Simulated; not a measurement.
**(ZnS)3(ZnSe)1 [0001] superlattice, started as wurtzite: phonon inputs changed**

Wanted: the effect of changed and faulty phonon settings on (ZnS)3(ZnSe)1 [0001] superlattice, started as wurtzite.

Program: an electronic-structure code. Level of theory: DFT LDA, scalar-relativistic, plane waves, PAW. Results are calculated unless marked as measured.

The structure was built from a prototype and need not be the compound's stable phase.

**1. The starting structure**

The structure is trigonal, space group P3m1 (No. 156). Conventional cell: a = 3.785 Å, b = 3.785 Å, c = 12.450 Å, α = 90.00°, β = 90.00°, γ = 120.00°. Nearest to S lie 4 Zn at 2.29 to 2.31 Å. Nearest to S lie 4 Zn at 2.30 to 2.31 Å. Nearest to Se lie 4 Zn at 2.37 to 2.41 Å. Nearest to Zn lie 1 S at 2.29 Å and 3 Se at 2.37 Å. Nearest to Zn lie 4 S at 2.30 to 2.31 Å. Farther neighbours and most contacts between anions are not listed.

**2. Modes at Γ**

The cell comes from relaxations at this level that are not shown. The zone centre is the only wavevector solved here; it holds the modes that light can see, as far as symmetry allows. The response to a homogeneous field gives the Born charges and the dielectric tensor, and its change with displacement the Raman tensors.

The input, input.yaml:

```yaml
crystal:
  lattice:
    - [3.7850144874, 0.0, 0.0]
    - [-1.8925072437, 3.2779186997, 0.0]
    - [0.0, 0.0, 12.4501404552]
  atoms:
    - { symbol: S, position: [0.3333333333, 0.6666666667, 0.1928111904] }
    - { symbol: S, position: [0.6666666667, 0.3333333333, 0.4375898878] }
    - { symbol: S, position: [0.3333333333, 0.6666666667, 0.6824964697] }
    - { symbol: Se, position: [0.6666666667, 0.3333333333, 0.9356231008] }
    - { symbol: Zn, position: [0.3333333333, 0.6666666667, 0.0090710782] }
    - { symbol: Zn, position: [0.6666666667, 0.3333333333, 0.2527876509] }
    - { symbol: Zn, position: [0.3333333333, 0.6666666667, 0.4976669959] }
    - { symbol: Zn, position: [0.6666666667, 0.3333333333, 0.7419536262] }
kpoints:
  mp_grid: { grid: [9, 9, 2] }
hamiltonian:
  xc: lda
scf:
  occupations: { method: fixed }
output:
  eigenvalues: true
phonons:
  method: dfpt
  dielectric: true
  rigid_motions: translations
  raman: true
```

Run with:

```bash
$ dft run input.yaml --threads 4 --pin off --max-ram 14336MiB --backend cpu --events-out ev --progress --plain --runs-dir out
```

Numbers of over 12 decimals in the logs are rounded to 6 here.

Log:

```text
Engine: dft, x86_64-unknown-linux-gnu
Pseudopotentials: kind: paw
Pseudopotential: S, paw, valence charge 6, recommended cutoff 420 eV (normal), S.paw
Pseudopotential: Se, paw, valence charge 16, recommended cutoff 420 eV (normal), Se.paw
Pseudopotential: Zn, paw, valence charge 12, recommended cutoff 420 eV (normal), Zn.paw
Functional definition: SPW92
  exchange = slater_x
  correlation = pw_c
Crystal: 8 atoms, lattice volume = 154.469 Å³
Basis set: ecut = 420 eV, 3041 PW (Γ), exchange–correlation on 54×54×180 points (8 copies of the dense FFT grid, shifted against one another)
Bands: 50, of which v1, the nominal top of the filled ones, is band 41 counted from 1 (40 counted from 0)
Symmetry: 6 space group operations
k-points: 50 of 162 (irreducible under 2 space group operations, time reversal used)
Non-local potential: S, projectors of the file, l = 0: 2, l = 1: 2, l = 2: 2
Non-local potential: Se, projectors of the file, l = 0: 2, l = 1: 2, l = 2: 3, l = 3: 1
Non-local potential: Zn, projectors of the file, l = 0: 2, l = 1: 2, l = 2: 3, l = 3: 1
PAW form: soft (Blöchl's): semilocal exchange-correlation on the pseudo side does not see the compensation charge
PAW frozen core: S, regenerated for the run's functional, and the local potential with it (the file was generated under x = pbe(κ = 0.804, μ = 0.219515), c = pbe(β = 0.066725))
PAW frozen core: Se, regenerated for the run's functional, and the local potential with it (the file was generated under x = pbe(κ = 0.804, μ = 0.219515), c = pbe(β = 0.066725))
PAW frozen core: Zn, regenerated for the run's functional, and the local potential with it (the file was generated under x = pbe(κ = 0.804, μ = 0.219515), c = pbe(β = 0.066725))
PAW one-centre angular grid: S, 110 points (default); XC on 64 Gauss nodes
PAW one-centre angular grid: Se, 590 points (default); XC on 64 Gauss nodes
PAW one-centre angular grid: Zn, 590 points (default); XC on 64 Gauss nodes
Initial density: superposition of atomic densities (neutral atoms: chi_scale 0, normalization atom), corrected by the library's trained network
Initial wavefunctions: pseudopotential atomic-orbital guess
Functional: x = slater, c = lda
SCF iter   1: F=—  HF=-20983.085076 eV  |F-HF|=—  |Δ(HF+E_count)|=         —  Δρ=6.67e-3  dr2=5.76e-2  ethr=1.77e-3  ⟨swp⟩=4.4  Hψ=9092  notcnv=0  defer=291
preconditioner: auto → Resta (q_TF=auto, 2.455 Å⁻¹)  ε∞=6.3  [insulator: Δε(μ)=1.618 eV  Ē_g=10.964 eV  n_scr=50 (ndim 8)  ℏωp=25.4 eV  f_vac=0.043  ε∞_Penn≈6.3]
SCF iter   2: F=—  HF=-20983.070238 eV  |F-HF|=—  |Δ(HF+E_count)|=   1.48e-2  Δρ=2.99e-3  dr2=1.48e-2  ethr=7.03e-5  ⟨swp⟩=3.0  Hψ=4637  notcnv=0  defer=350
SCF iter   3: F=—  HF=-20983.067384 eV  |F-HF|=—  |Δ(HF+E_count)|=   2.85e-3  Δρ=2.14e-3  dr2=3.52e-3  ethr=1.80e-5  ⟨swp⟩=2.2  Hψ=4039  notcnv=0  defer=350
SCF iter   4: F=—  HF=-20983.065602 eV  |F-HF|=—  |Δ(HF+E_count)|=   1.78e-3  Δρ=4.23e-4  dr2=2.13e-4  ethr=4.29e-6  ⟨swp⟩=2.0  Hψ=4031  notcnv=0  defer=350
SCF iter   5: F=—  HF=-20983.065594 eV  |F-HF|=—  |Δ(HF+E_count)|=   8.12e-6  Δρ=7.52e-5  dr2=1.39e-5  ethr=2.59e-7  ⟨swp⟩=2.4  Hψ=4270  notcnv=0  defer=210
SCF iter   6: F=—  HF=-20983.065598 eV  |F-HF|=—  |Δ(HF+E_count)|=   3.23e-6  Δρ=3.86e-5  dr2=1.97e-6  ethr=1.70e-8  ⟨swp⟩=2.0  Hψ=4380  notcnv=0  defer=179
SCF iter   7: F=—  HF=-20983.065599 eV  |F-HF|=—  |Δ(HF+E_count)|=   1.33e-6  Δρ=3.53e-5  dr2=1.16e-6  ethr=2.41e-9  ⟨swp⟩=2.0  Hψ=4381  notcnv=0  defer=175
SCF iter   8: F=—  HF=-20983.065598 eV  |F-HF|=—  |Δ(HF+E_count)|=   7.41e-7  Δρ=6.06e-6  dr2=4.17e-8  ethr=1.41e-9  ⟨swp⟩=2.0  Hψ=3931  notcnv=0  defer=175
SCF iter   9: F=—  HF=-20983.065598 eV  |F-HF|=—  |Δ(HF+E_count)|=   1.07e-8  Δρ=2.13e-6  dr2=7.57e-9  ethr=5.08e-11  ⟨swp⟩=2.0  Hψ=4381  notcnv=0  defer=175
SCF iter  10: F=—  HF=-20983.065598 eV  |F-HF|=—  |Δ(HF+E_count)|=  7.57e-10  Δρ=5.01e-7  dr2=4.80e-10  ethr=9.23e-12  ⟨swp⟩=2.0  Hψ=4381  notcnv=0  defer=175
[...]
SCF 1 converged in 11 iterations: F = -20983.065598 eV  dr2 = 6.81e-11
  greatest PAW one-centre occupation: 1.000 electrons in one spin orbital (limit 2), on the Se atom at site 3 (counted from 0), in its partial waves of l = 2
NSCF: frozen V_eff on 4 k-points
DFPT response loops at Γ: preconditioner auto → Resta (q_TF=auto, 2.455 Å⁻¹)  ε∞=6.1 (no band partly filled); β = 1.00, the filter's whole step (`scf.mixing.beta` (0.50) is not read by the response loops at its default; to damp them type it under 1.00, their step now; it binds the ground state too); Broyden in place of MSR1
── the response to a field inside a basis, on 12×12×4 k-points: an SCF that follows is theirs, and a resumed run solves both again ──
Bands: 42, of which v1, the nominal top of the filled ones, is band 41 counted from 1 (40 counted from 0)
k-points: 156
Initial density: handed on by an earlier stage of this run
Initial wavefunctions: pseudopotential atomic-orbital guess (no wavefunctions were taken with the density)
Eigensolver: Dense (156 Hₖ)
SCF iter   1: F=—  HF=-20982.797558 eV  |F-HF|=—  |Δ(HF+E_count)|=         —  Δρ=6.87e-4  dr2=2.67e-4  ethr=1.00e-1
preconditioner: auto → Resta (q_TF=auto, 2.455 Å⁻¹)  ε∞=8.2  [insulator: Δε(μ)=1.706 eV  Ē_g=9.424 eV  n_scr=50 (ndim 8)  ℏωp=25.4 eV  f_vac=0.039  ε∞_Penn≈8.2]
SCF iter   2: F=—  HF=-20982.797463 eV  |F-HF|=—  |Δ(HF+E_count)|=   9.49e-5  Δρ=3.55e-4  dr2=9.31e-5  ethr=3.25e-7
SCF iter   3: F=—  HF=-20982.797451 eV  |F-HF|=—  |Δ(HF+E_count)|=   1.24e-5  Δρ=1.90e-4  dr2=2.46e-5  ethr=1.14e-7
SCF iter   4: F=—  HF=-20982.797451 eV  |F-HF|=—  |Δ(HF+E_count)|=   3.18e-7  Δρ=4.14e-5  dr2=2.34e-6  ethr=2.99e-8
SCF iter   5: F=—  HF=-20982.797451 eV  |F-HF|=—  |Δ(HF+E_count)|=   3.98e-8  Δρ=2.21e-5  dr2=5.32e-7  ethr=2.86e-9
SCF iter   6: F=—  HF=-20982.797451 eV  |F-HF|=—  |Δ(HF+E_count)|=   2.10e-7  Δρ=7.52e-6  dr2=7.35e-8  ethr=6.48e-10
SCF iter   7: F=—  HF=-20982.797451 eV  |F-HF|=—  |Δ(HF+E_count)|=   9.93e-9  Δρ=1.64e-6  dr2=4.80e-9  ethr=8.96e-11
SCF iter   8: F=—  HF=-20982.797451 eV  |F-HF|=—  |Δ(HF+E_count)|=  8.22e-10  Δρ=6.54e-7  dr2=9.24e-10  ethr=5.86e-12
SCF iter   9: F=—  HF=-20982.797451 eV  |F-HF|=—  |Δ(HF+E_count)|=  5.60e-10  Δρ=4.85e-7  dr2=2.81e-10  ethr=1.13e-12
SCF iter  10: F=-20982.797451 eV  HF=-20982.797451 eV  |F-HF|=6.91e-11  |Δ(HF+E_count)|=  4.37e-11  Δρ=2.23e-7  dr2=6.02e-11  ethr=1.00e-12
SCF 1 converged in 10 iterations: F = -20982.797451 eV  dr2 = 6.02e-11
[...]
k-point 2: bands = [... 37 lower, 5.9890, 6.0273, 6.3522, 6.7327, 9.2269, 9.9404, 10.3219, 10.8122, ... 5 higher]
  k-point 49: bands = [... 37 lower, 4.6087, 4.9149, 5.2635, 5.4457, 10.6971, 10.8189, 11.3125, 11.4323, ... 5 higher]
--- Phonons (Γ-DFPT): 16 representative perturbations + reference, on 50 of 162 k-points (Σ response iterations 60) ---
  k mesh reduced under 2 symmetry operations, with k and −k counted as one. Each operation leaves every solved perturbation unchanged. A smaller set is not considered because the run solves the response to a homogeneous field
  ASR residual: 1.784e-4 → 0.000e0 eV/Å²; symmetrization residual: 4.177e-5 eV/Å²
  ASR residual per site (eV/Å²): 7.94e-5 1.20e-4 4.18e-5 1.78e-4 4.16e-5 2.61e-5 1.58e-4 2.84e-5
  Γ frequencies (cm⁻¹): 0.00 0.00 0.00 49.09 49.09 56.14 56.14 67.68 67.68 133.71 144.10 195.82 233.78 233.78 237.18 284.27 284.27 286.52 286.52 289.34 289.34 301.76 342.27 345.81
  ε∞ (high-frequency dielectric tensor):
        6.379211     0.000000     0.000000
       -0.000000     6.379211    -0.000000
        0.000000    -0.000000     6.491123
  ε⁰ (static dielectric tensor: ions relaxed, cell fixed):
        8.818034     0.000000    -0.000000
        0.000000     8.818034     0.000000
       -0.000000     0.000000     9.317143
  ε⁰ − ε∞ (ionic part):
        2.438824     0.000000    -0.000000
        0.000000     2.438824     0.000000
       -0.000000     0.000000     2.826020
  softest optical mode at Γ: 49.09 cm⁻¹; the repairs (sum rule, projections) moved no ω² at Γ by more than (3.09 cm⁻¹)²
  Born effective charges Z* (e; rows j = field, columns β = displacement):
    site 0:
        -1.88477    0.00000    0.00000
         0.00000   -1.88477    0.00000
         0.00000    0.00000   -2.01127
    site 1:
        -1.88026    0.00000    0.00000
        -0.00000   -1.88026   -0.00000
        -0.00000   -0.00000   -2.05502
    site 2:
        -1.89144   -0.00000    0.00000
         0.00000   -1.89144    0.00000
         0.00000    0.00000   -2.03623
    site 3:
        -1.74490    0.00000    0.00000
         0.00000   -1.74490   -0.00000
         0.00000   -0.00000   -1.78579
    site 4:
         1.81753    0.00000    0.00000
        -0.00000    1.81753    0.00000
         0.00000    0.00000    1.81310
    site 5:
         1.87559   -0.00000   -0.00000
        -0.00000    1.87559   -0.00000
         0.00000   -0.00000    2.03625
    site 6:
         1.87236   -0.00000    0.00000
         0.00000    1.87236    0.00000
         0.00000    0.00000    2.03650
    site 7:
         1.83589   -0.00000    0.00000
         0.00000    1.83589   -0.00000
         0.00000   -0.00000    2.00246
  Z* charge neutrality: 2.938e-2 e pre-enforcement
  solved inside a basis spanned on kpoints, on 12×12×4 k-points transformed towards the longest dipole: ε∞ is read to err by 4.4e-2, Z* by 2.8e-2 e (field_mesh: kpoints solves on kpoints); Z* is corrected for what the basis lacks
  Raman tensors (in the event stream and the table raman_tensors.tsv): an entry may err by 5.8e-1 Å², one of the second-order susceptibility by 4.5e0 pm/V (basis, points and sum rule); their sum over the sites missed zero by 1.101e-2 Å² ahead of its enforcement
  optical modes at Γ without the LO–TO term, one row a degenerate level:
      ω (cm⁻¹)  modes    IR ((D/Å)²/amu)  static Raman (Å⁴/amu)  depolarisation
         49.09      2             0.0002                 0.0189           0.750
         56.14      2             0.0004                 0.0600           0.750
         67.68      2             0.0001                 0.0189           0.750
        133.71      1             0.0348                 0.2881           0.007
        144.10      1             0.0365                 5.5722           0.000
        195.82      1             0.0498                 5.2987           0.000
        233.78      2             3.8518                 0.0079           0.750
        237.18      1             4.7576                 0.5200           0.006
        284.27      2            19.5870                 3.4086           0.750
        286.52      2             0.3059                 0.3773           0.750
        289.34      2             3.0502                 6.7021           0.750
        301.76      1            10.4561                 3.8333           0.284
        342.27      1             0.0069                 1.8530           0.004
        345.81      1             0.0252                 2.5774           0.004
  optical modes at Γ + LO–TO along q̂ = [1.0000, 0.0000, 0.0000]:
      ω (cm⁻¹)  modes    IR ((D/Å)²/amu)  static Raman (Å⁴/amu)  depolarisation
         49.09      1             0.0001                 0.0095           0.750
         49.09      1             0.0000                 0.0088           0.750
         56.14      1             0.0002                 0.0300           0.750
         56.14      1             0.0001                 0.0303           0.750
         67.68      1             0.0001                 0.0094           0.750
         67.68      1             0.0000                 0.0091           0.750
        133.71      1             0.0348                 0.2881           0.007
        144.10      1             0.0365                 5.5722           0.000
        195.82      1             0.0498                 5.2987           0.000
        233.78      1             1.9259                 0.0040           0.750
        237.18      1             4.7576                 0.5200           0.006
        238.17      1             0.4547                 0.2792           0.750
        284.27      1             9.7935                 1.7043           0.750
        286.48      1             0.0008                 0.0628           0.750
        286.52      1             0.1530                 0.1886           0.750
        288.62      1             0.0204                 2.6855           0.750
        289.34      1             1.5251                 3.3510           0.750
        301.76      1            10.4561                 3.8333           0.284
        328.90      1            12.9218                 0.8492           0.750
        342.27      1             0.0069                 1.8530           0.004
        345.81      1             0.0252                 2.5774           0.004
  optical modes at Γ + LO–TO along q̂ = [0.0000, 1.0000, 0.0000]:
      ω (cm⁻¹)  modes    IR ((D/Å)²/amu)  static Raman (Å⁴/amu)  depolarisation
         49.09      1             0.0001                 0.0095           0.750
         49.09      1             0.0000                 0.0088           0.750
         56.14      1             0.0002                 0.0300           0.750
         56.14      1             0.0001                 0.0303           0.750
         67.68      1             0.0001                 0.0094           0.750
[...]
optical modes at Γ + LO–TO along q̂ = [0.0000, 0.0000, 1.0000]:
      ω (cm⁻¹)  modes    IR ((D/Å)²/amu)  static Raman (Å⁴/amu)  depolarisation
[...]
67.68      2             0.0001                 0.0189           0.750
        133.88      1             0.0135                 0.3430           0.055
        144.27      1             0.0145                 5.6607           0.002
        195.95      1             0.0127                 5.4850           0.001
        233.78      2             3.8518                 0.0079           0.750
        249.02      1             1.4145                 2.7493           0.572
        284.27      2            19.5870                 3.4086           0.750
        286.52      2             0.3059                 0.3773           0.750
        289.34      2             3.0502                 6.7021           0.750
        341.41      1             5.4834                10.5199           0.119
        343.08      1             4.8856                 3.0124           0.395
        346.86      1             3.5426                 1.4980           0.571
[key lines of the parts left out:]
SCF converged after 11 iterations
Free energy (F): -20983.065598 eV
Fermi energy:    6.888513 eV
```

Wall time 24 min (4 threads of AMD EPYC 9R14 (Zen 4), shared host); peak memory 4.5 GiB; 90 min of CPU time.

Reading the cycles: dr2 is the Hartree energy of the density residual (eV), the measure of convergence; HF is the Harris–Foulkes estimate of the energy, which meets the free energy F at convergence.

This step gave:

* gap on the k-mesh: 1.627 eV
* volume per atom: 19.31 Å³
* sum-rule residual before enforcement: 1.78e-4 eV/Å²
* miss of the charge sum rule: 0.02938 e
* estimated error of the dielectric tensor: 0.04400
* estimated error of the Born charges: 0.02815 e
* point group: 3m
* highest optical mode at the zone centre (no LO-TO term): 345.8 cm⁻¹
* lowest optical zone-centre mode: 49.09 cm⁻¹
* mean high-frequency dielectric constant: 6.417
* largest Born charge (third of the trace): -1.940 e
* mean static dielectric constant: 8.984
* top of the zone-centre spectrum with the field: 346.9 cm⁻¹

Without the LO-TO term. Patterns of degenerate modes are one choice out of their space. Modes at Γ, with each element's share of the kinetic energy:

```csv
mode,frequency (cm⁻¹),symmetry,S %,Se %,Zn %
1,0.0,acoustic,22,18,60
2,0.0,acoustic,22,18,60
3,0.0,acoustic,22,18,60
4,49.1,E,12,31,57
5,49.1,E,12,31,57
6,56.1,E,28,1,71
7,56.1,E,28,1,71
8,67.7,E,25,2,73
9,67.7,E,25,2,73
10,133.7,A1,11,26,64
11,144.1,A1,21,0,79
12,195.8,A1,4,1,95
13,233.8,E,0,47,53
14,233.8,E,0,47,53
15,237.2,A1,4,51,45
16,284.3,E,69,0,31
17,284.3,E,69,0,31
18,286.5,E,71,0,29
19,286.5,E,71,0,29
20,289.3,E,73,0,27
21,289.3,E,73,0,27
22,301.8,A1,70,4,26
23,342.3,A1,83,0,17
24,345.8,A1,86,0,14
```

Displacements in mode 5 (49.1 cm⁻¹), the largest set to 1:
```
S1  -0.11 -0.07  0.00
S2  -0.77 -0.48  0.00
S3  -0.48 -0.30  0.00
Se4  0.94  0.60  0.00
Zn5  1.00  0.63  0.00
Zn6 -0.16 -0.10  0.00
Zn7 -0.82 -0.52  0.00
Zn8 -0.49 -0.31  0.00
```

Displacements in mode 7 (56.1 cm⁻¹), the largest set to 1:
```
S1   0.20  0.91  0.00
S2   0.04  0.18  0.00
S3  -0.19 -0.87  0.00
Se4 -0.03 -0.15  0.00
Zn5 -0.02 -0.11  0.00
Zn6  0.22  1.00  0.00
Zn7  0.03  0.16  0.00
Zn8 -0.21 -0.97  0.00
```

Before it was imposed, the acoustic sum rule was missed by 1.8e-4 eV/Å² and the charge sum rule by 0.029 e. Small misses are needed for a sound result but don't prove that mesh and cutoff are converged. The lowest optical mode is real, 49.1 cm⁻¹.

The log warns of the k mesh: “the force constants stand on the 9×9×2 k-mesh, whose period is 9.86 times the interband length at k = (0.0000, 0.0000, 0.0000), direct gap 1.627 eV, under 14: take them and everything formed from them as unconverged”.

[end of part 1 of 2]

[Logs are printed without paths, hosts, clocks, repeated set-up lines and the standing remarks that a program may print on its own settings, such as how far it seeks lower states.]

[Hosts, paths, dates, database ids (printed as entryN), source tags and the programs' standing remarks are cut or masked in the printed files.]
